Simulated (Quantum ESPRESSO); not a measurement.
# 1T-CdCl2, 1 layer: a series in biaxial strain, part 5 of 6

Aim: how the results for 1T-CdCl2, 1 layer change with biaxial strain.

Quantum ESPRESSO 7.5; plane-wave DFT, PBE, GBRV ultrasoft pseudopotentials.

So far. Step 6 (Bands along a path, -4 %): Along this path the valence top lies at Γ and the conduction bottom at Γ. Step 7 (Relaxation with pw.x, -3 %): The relaxation lowers the energy by 8 meV an atom.

## 9. Relaxation with pw.x, 3 %

Input file m7.relax.in:

```
&control
  prefix = 'm7.relax'
  outdir = './out'
  pseudo_dir = './pseudo'
  nstep = 40
  forc_conv_thr = 0.0003
  calculation = 'relax'
  tstress = .true.
/
&system
  ibrav = 0
  nat = 3
  ntyp = 2
  ecutwfc = 50
  ecutrho = 250
  occupations = 'smearing'
  smearing = 'fd'
  degauss = 0.002
/
&electrons
  conv_thr = 1e-09
  mixing_beta = 0.4
  electron_maxstep = 120
  mixing_mode = 'plain'
/
&ions
/
ATOMIC_SPECIES
  Cl  35.4500  cl_pbe_v1.4.uspp.F.UPF
  Cd  112.4140  cd_pbe_v1.uspp.F.UPF
CELL_PARAMETERS angstrom
  4.01185468650000 0.00000000000000 0.00000000000000
  -2.00592734325000 3.47436807464000 0.00000000000000
  0.00000000000000 0.00000000000000 16.78885438200000
ATOMIC_POSITIONS crystal
  Cl  0.666666666700 0.333333333300 0.413830310600
  Cd  0.000000000000 0.000000000000 0.500000000000
  Cl  0.333333333300 0.666666666700 0.586169689400
K_POINTS automatic
  12 12 1 0 0 0
```

The run is started by

```console
$ OMP_NUM_THREADS=1 mpirun -n 4 pw.x -nk 4 -in m7.relax.in > m7.relax.out
```

Output:

```text
[banner, memory and clock lines left out]
Program PWSCF v.7.5 starts
[...]
Message from routine setup:
[...]
number of electrons       =        26.00
     number of Kohn-Sham states=           17
     kinetic-energy cutoff     =      50.0000  Ry
     charge density cutoff     =     250.0000  Ry
[...]
number of k points=    19  Fermi-Dirac smearing, width (Ry)=  0.0020
[...]
Dense  grid:   105285 G-vectors     FFT dimensions: (  40,  40, 160)
[...]
negative rho (up, down):  5.299E-02 0.000E+00
     Starting wfcs are   17 randomized atomic wfcs
[...]
negative rho (up, down):  5.229E-02 0.000E+00
[...]
estimated scf accuracy    <       0.05399406 Ry
[...]
negative rho (up, down):  5.180E-02 0.000E+00
[...]
estimated scf accuracy    <       0.00754137 Ry
[...]
negative rho (up, down):  5.130E-02 0.000E+00
[...]
estimated scf accuracy    <       0.00204814 Ry
[...]
negative rho (up, down):  5.123E-02 0.000E+00
[...]
estimated scf accuracy    <       0.00013086 Ry
[...]
negative rho (up, down):  5.123E-02 0.000E+00
[...]
estimated scf accuracy    <       0.00001999 Ry
[...]
negative rho (up, down):  5.123E-02 0.000E+00
[...]
estimated scf accuracy    <       0.00000383 Ry
[...]
negative rho (up, down):  5.123E-02 0.000E+00
[...]
estimated scf accuracy    <       0.00000005 Ry
[...]
negative rho (up, down):  5.122E-02 0.000E+00
[...]
estimated scf accuracy    <       0.00000006 Ry
[...]
negative rho (up, down):  5.122E-02 0.000E+00
[...]
estimated scf accuracy    <       0.00000004 Ry
[...]
negative rho (up, down):  5.122E-02 0.000E+00
[...]
estimated scf accuracy    <       0.00000001 Ry
[...]
negative rho (up, down):  5.122E-02 0.000E+00
[...]
the Fermi energy is    -3.4228 ev
!    total energy              =    -181.54593503 Ry
     estimated scf accuracy    <          4.1E-10 Ry
     smearing contrib. (-TS)   =       0.00000000 Ry
     internal energy E=F+TS    =    -181.54593503 Ry
[...]
one-electron contribution =    -557.87800785 Ry
     hartree contribution      =     288.46829762 Ry
     xc contribution           =     -58.22441508 Ry
     ewald contribution        =     146.08819027 Ry
     convergence has been achieved in  11 iterations
     negative rho (up, down):  5.122E-02 0.000E+00
[...]
Total force =     0.016038     Total SCF correction =     0.000051
[...]
negative rho (up, down):  5.122E-02 0.000E+00
[...]
negative rho (up, down):  5.113E-02 0.000E+00
[...]
negative rho (up, down):  5.114E-02 0.000E+00
[...]
estimated scf accuracy    <       0.00000407 Ry
[...]
negative rho (up, down):  5.114E-02 0.000E+00
[...]
estimated scf accuracy    <       0.00000036 Ry
[...]
negative rho (up, down):  5.115E-02 0.000E+00
[...]
estimated scf accuracy    <       0.00000010 Ry
[...]
negative rho (up, down):  5.115E-02 0.000E+00
[...]
estimated scf accuracy    <          5.5E-09 Ry
[...]
negative rho (up, down):  5.115E-02 0.000E+00
[...]
the Fermi energy is    -3.4133 ev
!    total energy              =    -181.54617994 Ry
     estimated scf accuracy    <          6.9E-10 Ry
     smearing contrib. (-TS)   =       0.00000000 Ry
     internal energy E=F+TS    =    -181.54617994 Ry
[...]
one-electron contribution =    -558.86528439 Ry
     hartree contribution      =     288.96477930 Ry
     xc contribution           =     -58.22770632 Ry
     ewald contribution        =     146.58203147 Ry
     convergence has been achieved in   5 iterations
     negative rho (up, down):  5.115E-02 0.000E+00
[...]
Total force =     0.014492     Total SCF correction =     0.000006
[...]
negative rho (up, down):  5.115E-02 0.000E+00
[...]
WARNING: bfgs curvature condition failed, Theta= 0.885
[...]
negative rho (up, down):  5.130E-02 0.000E+00
[...]
negative rho (up, down):  5.131E-02 0.000E+00
[...]
estimated scf accuracy    <       0.00000500 Ry
[...]
negative rho (up, down):  5.131E-02 0.000E+00
[...]
estimated scf accuracy    <       0.00000044 Ry
[...]
negative rho (up, down):  5.132E-02 0.000E+00
[...]
estimated scf accuracy    <       0.00000012 Ry
[...]
negative rho (up, down):  5.132E-02 0.000E+00
[...]
estimated scf accuracy    <          6.8E-09 Ry
[...]
negative rho (up, down):  5.132E-02 0.000E+00
[...]
estimated scf accuracy    <          8.5E-10 Ry
[...]
negative rho (up, down):  5.132E-02 0.000E+00
[...]
estimated scf accuracy    <          8.1E-11 Ry
[...]
negative rho (up, down):  5.132E-02 0.000E+00
[...]
the Fermi energy is    -3.4029 ev
!    total energy              =    -181.54642058 Ry
     estimated scf accuracy    <          5.0E-12 Ry
     smearing contrib. (-TS)   =       0.00000000 Ry
     internal energy E=F+TS    =    -181.54642058 Ry
[...]
one-electron contribution =    -559.95116941 Ry
     hartree contribution      =     289.51101378 Ry
     xc contribution           =     -58.23137670 Ry
     ewald contribution        =     147.12511175 Ry
     convergence has been achieved in   7 iterations
     negative rho (up, down):  5.132E-02 0.000E+00
[...]
Total force =     0.012781     Total SCF correction =     0.000006
[...]
negative rho (up, down):  5.132E-02 0.000E+00
[...]
negative rho (up, down):  5.131E-02 0.000E+00
[...]
negative rho (up, down):  5.132E-02 0.000E+00
[...]
estimated scf accuracy    <       0.00001133 Ry
[...]
negative rho (up, down):  5.132E-02 0.000E+00
[...]
estimated scf accuracy    <       0.00000100 Ry
[...]
negative rho (up, down):  5.134E-02 0.000E+00
[...]
estimated scf accuracy    <       0.00000028 Ry
[...]
negative rho (up, down):  5.134E-02 0.000E+00
[...]
estimated scf accuracy    <       0.00000002 Ry
[...]
negative rho (up, down):  5.134E-02 0.000E+00
[...]
estimated scf accuracy    <          2.0E-09 Ry
[...]
negative rho (up, down):  5.134E-02 0.000E+00
[...]
estimated scf accuracy    <          1.7E-10 Ry
[...]
negative rho (up, down):  5.134E-02 0.000E+00
[...]
estimated scf accuracy    <          3.2E-11 Ry
[...]
negative rho (up, down):  5.134E-02 0.000E+00
[...]
the Fermi energy is    -3.3872 ev
!    total energy              =    -181.54672438 Ry
     estimated scf accuracy    <          1.4E-12 Ry
     smearing contrib. (-TS)   =       0.00000000 Ry
     internal energy E=F+TS    =    -181.54672438 Ry
[...]
one-electron contribution =    -561.57912158 Ry
     hartree contribution      =     290.32986850 Ry
     xc contribution           =     -58.23689532 Ry
     ewald contribution        =     147.93942403 Ry
     convergence has been achieved in   8 iterations
     negative rho (up, down):  5.134E-02 0.000E+00
[...]
Total force =     0.010172     Total SCF correction =     0.000002
[...]
negative rho (up, down):  5.134E-02 0.000E+00
[...]
negative rho (up, down):  5.130E-02 0.000E+00
[...]
negative rho (up, down):  5.130E-02 0.000E+00
[...]
estimated scf accuracy    <       0.00002473 Ry
[...]
negative rho (up, down):  5.130E-02 0.000E+00
[...]
estimated scf accuracy    <       0.00000219 Ry
[...]
negative rho (up, down):  5.132E-02 0.000E+00
[...]
estimated scf accuracy    <       0.00000061 Ry
[...]
negative rho (up, down):  5.132E-02 0.000E+00
[...]
estimated scf accuracy    <       0.00000004 Ry
[...]
negative rho (up, down):  5.132E-02 0.000E+00
[...]
estimated scf accuracy    <          4.5E-09 Ry
[...]
negative rho (up, down):  5.132E-02 0.000E+00
[...]
estimated scf accuracy    <          2.0E-10 Ry
[...]
negative rho (up, down):  5.132E-02 0.000E+00
[...]
the Fermi energy is    -3.3636 ev
!    total energy              =    -181.54704943 Ry
     estimated scf accuracy    <          2.3E-11 Ry
     smearing contrib. (-TS)   =       0.00000000 Ry
     internal energy E=F+TS    =    -181.54704943 Ry
[...]
one-electron contribution =    -564.01904849 Ry
     hartree contribution      =     291.55711344 Ry
     xc contribution           =     -58.24523963 Ry
     ewald contribution        =     149.16012526 Ry
     convergence has been achieved in   7 iterations
     negative rho (up, down):  5.132E-02 0.000E+00
[...]
Total force =     0.006192     Total SCF correction =     0.000011
[...]
negative rho (up, down):  5.132E-02 0.000E+00
[...]
negative rho (up, down):  5.110E-02 0.000E+00
[...]
negative rho (up, down):  5.111E-02 0.000E+00
[...]
estimated scf accuracy    <       0.00005482 Ry
[...]
negative rho (up, down):  5.112E-02 0.000E+00
[...]
estimated scf accuracy    <       0.00000486 Ry
[...]
negative rho (up, down):  5.115E-02 0.000E+00
[...]
estimated scf accuracy    <       0.00000136 Ry
[...]
negative rho (up, down):  5.115E-02 0.000E+00
[...]
estimated scf accuracy    <       0.00000007 Ry
[...]
negative rho (up, down):  5.115E-02 0.000E+00
[...]
estimated scf accuracy    <       0.00000001 Ry
[...]
negative rho (up, down):  5.114E-02 0.000E+00
[...]
estimated scf accuracy    <          7.0E-10 Ry
[...]
negative rho (up, down):  5.114E-02 0.000E+00
[...]
estimated scf accuracy    <          4.5E-11 Ry
[...]
negative rho (up, down):  5.114E-02 0.000E+00
[...]
the Fermi energy is    -3.3784 ev
!    total energy              =    -181.54723722 Ry
     estimated scf accuracy    <          1.7E-11 Ry
     smearing contrib. (-TS)   =       0.00000000 Ry
     internal energy E=F+TS    =    -181.54723722 Ry
[...]
one-electron contribution =    -567.67411585 Ry
     hartree contribution      =     293.39557831 Ry
     xc contribution           =     -58.25789622 Ry
     ewald contribution        =     150.98919653 Ry
     convergence has been achieved in   8 iterations
     negative rho (up, down):  5.114E-02 0.000E+00
[...]
Total force =     0.000092     Total SCF correction =     0.000013
[...]
negative rho (up, down):  5.114E-02 0.000E+00
[...]
negative rho (up, down):  5.113E-02 0.000E+00
[...]
negative rho (up, down):  5.113E-02 0.000E+00
[...]
estimated scf accuracy    <       0.00000001 Ry
[...]
negative rho (up, down):  5.113E-02 0.000E+00
[...]
estimated scf accuracy    <          1.1E-09 Ry
[...]
negative rho (up, down):  5.113E-02 0.000E+00
[...]
estimated scf accuracy    <          2.5E-10 Ry
[...]
negative rho (up, down):  5.113E-02 0.000E+00
[...]
estimated scf accuracy    <          1.7E-11 Ry
[...]
negative rho (up, down):  5.113E-02 0.000E+00
[...]
the Fermi energy is    -3.3776 ev
!    total energy              =    -181.54723726 Ry
     estimated scf accuracy    <          2.3E-12 Ry
     smearing contrib. (-TS)   =       0.00000000 Ry
     internal energy E=F+TS    =    -181.54723726 Ry
[...]
one-electron contribution =    -567.72887889 Ry
     hartree contribution      =     293.42311030 Ry
     xc contribution           =     -58.25808861 Ry
     ewald contribution        =     151.01661994 Ry
     convergence has been achieved in   5 iterations
     negative rho (up, down):  5.113E-02 0.000E+00
[...]
Total force =     0.000002     Total SCF correction =     0.000001
[...]
negative rho (up, down):  5.113E-02 0.000E+00
[...]
```

The job ended after 2.2 min (4 MPI ranks of Arm Neoverse V1, shared host; peak memory 0.69 GiB; 8.9 min of CPU time).

Relaxation path:

| step | energy less that of the first step (eV) | largest force (eV/Å) |
| --- | --- | --- |
| 1 | 0.0000 | 0.2916 |
| 2 | -0.0033 | 0.2635 |
| 3 | -0.0066 | 0.2324 |
| 4 | -0.0107 | 0.1849 |
| 5 | -0.0152 | 0.1126 |
| 6 | -0.0177 | 0.0017 |
| 7 | -0.0177 | 0.0000 |

The atoms that moved most (Å):

| atom | dx | dy | dz | length |
| --- | --- | --- | --- | --- |
| Cl1 | 0.000 | 0.000 | 0.060 | 0.060 |
| Cl3 | 0.000 | 0.000 | -0.060 | 0.060 |

The relaxed structure:

```xyz
3
Lattice="4.0119 0.0000 0.0000 -2.0059 3.4744 0.0000 0.0000 0.0000 16.7889" Properties=species:S:1:pos:R:3
Cl    2.0059    1.1581    7.0077
Cd    0.0000    0.0000    8.3944
Cl    0.0000    2.3162    9.7811
```

The relaxation lowers the energy by 6 meV an atom.

Numbers from this step:

```
free energy  : -2470.0760 eV
Fermi energy : -3.378 eV
```

## 10. SCF with pw.x, 3 %

Input file m7.scf.in:

```
&control
  prefix = 'm7.scf'
  outdir = './out'
  pseudo_dir = './pseudo'
  calculation = 'scf'
  tprnfor = .true.
/
&system
  ibrav = 0
  nat = 3
  ntyp = 2
  ecutwfc = 40
  ecutrho = 200
  occupations = 'smearing'
  smearing = 'fd'
  degauss = 0.002
  nbnd = 17
/
&electrons
  conv_thr = 1e-09
  mixing_beta = 0.4
  electron_maxstep = 120
  mixing_mode = 'plain'
/
ATOMIC_SPECIES
  Cl  35.4500  cl_pbe_v1.4.uspp.F.UPF
  Cd  112.4140  cd_pbe_v1.uspp.F.UPF
CELL_PARAMETERS angstrom
  4.01185468650000 0.00000000000000 0.00000000000000
  -2.00592734325000 3.47436807464000 0.00000000000000
  0.00000000000000 0.00000000000000 16.78885438200000
ATOMIC_POSITIONS crystal
  Cl  0.666666666700 0.333333333300 0.417402412400
  Cd  0.000000000000 0.000000000000 0.500000000000
  Cl  0.333333333300 0.666666666700 0.582597587600
K_POINTS automatic
  12 12 1 0 0 0
```

The run is started by

```console
$ OMP_NUM_THREADS=1 mpirun -n 4 pw.x -nk 4 -in m7.scf.in > m7.scf.out
```

Output:

```text
[banner, memory and clock lines left out]
Program PWSCF v.7.5 starts
[...]
Message from routine setup:
[...]
number of electrons       =        26.00
     number of Kohn-Sham states=           17
     kinetic-energy cutoff     =      40.0000  Ry
     charge density cutoff     =     200.0000  Ry
[...]
number of k points=    19  Fermi-Dirac smearing, width (Ry)=  0.0020
[...]
Dense  grid:    75287 G-vectors     FFT dimensions: (  36,  36, 144)
[...]
negative rho (up, down):  5.432E-02 0.000E+00
     Starting wfcs are   17 randomized atomic wfcs
[...]
negative rho (up, down):  5.369E-02 0.000E+00
[...]
estimated scf accuracy    <       0.05308211 Ry
[...]
negative rho (up, down):  5.321E-02 0.000E+00
[...]
estimated scf accuracy    <       0.00704019 Ry
[...]
negative rho (up, down):  5.266E-02 0.000E+00
[...]
estimated scf accuracy    <       0.00191998 Ry
[...]
negative rho (up, down):  5.259E-02 0.000E+00
[...]
estimated scf accuracy    <       0.00011254 Ry
[...]
negative rho (up, down):  5.258E-02 0.000E+00
[...]
estimated scf accuracy    <       0.00001886 Ry
[...]
negative rho (up, down):  5.257E-02 0.000E+00
[...]
estimated scf accuracy    <       0.00000381 Ry
[...]
negative rho (up, down):  5.257E-02 0.000E+00
[...]
estimated scf accuracy    <       0.00000004 Ry
[...]
negative rho (up, down):  5.255E-02 0.000E+00
[...]
estimated scf accuracy    <       0.00000006 Ry
[...]
negative rho (up, down):  5.256E-02 0.000E+00
[...]
estimated scf accuracy    <       0.00000003 Ry
[...]
negative rho (up, down):  5.256E-02 0.000E+00
[...]
estimated scf accuracy    <          4.2E-09 Ry
[...]
negative rho (up, down):  5.256E-02 0.000E+00
[...]
the Fermi energy is    -3.3795 ev
!    total energy              =    -181.54624762 Ry
     estimated scf accuracy    <          3.9E-11 Ry
     smearing contrib. (-TS)   =       0.00000000 Ry
     internal energy E=F+TS    =    -181.54624762 Ry
[...]
one-electron contribution =    -567.72720059 Ry
     hartree contribution      =     293.42241946 Ry
     xc contribution           =     -58.25808641 Ry
     ewald contribution        =     151.01661992 Ry
     convergence has been achieved in  11 iterations
     negative rho (up, down):  5.256E-02 0.000E+00
[...]
Total force =     0.000042     Total SCF correction =     0.000005
[...]
```

Elapsed: 16 s, on 4 MPI ranks; peak memory 0.57 GiB.

Numbers from this step:

```
free energy                          : -2470.0625 eV
Fermi energy                         : -3.380 eV
valence top, on the run's zero       : -4.592 eV
conduction bottom, on the run's zero : -0.8559 eV
gap by band count                    : 3.736 eV
```

[end of part 5 of 6]

[Logs are printed without paths, hosts, clocks, repeated set-up lines and the standing remarks that a program may print on its own settings, such as how far it seeks lower states.]

[Hosts, paths, dates, database ids (printed as entryN), source tags and the programs' standing remarks are cut or masked in the printed files.]

[Maps of the electrostatic potential energy from the unnamed code leave out the sawtooth potential of an applied field or a dipole correction, so their vacuum need not be flat; planar profiles and work functions include it.]
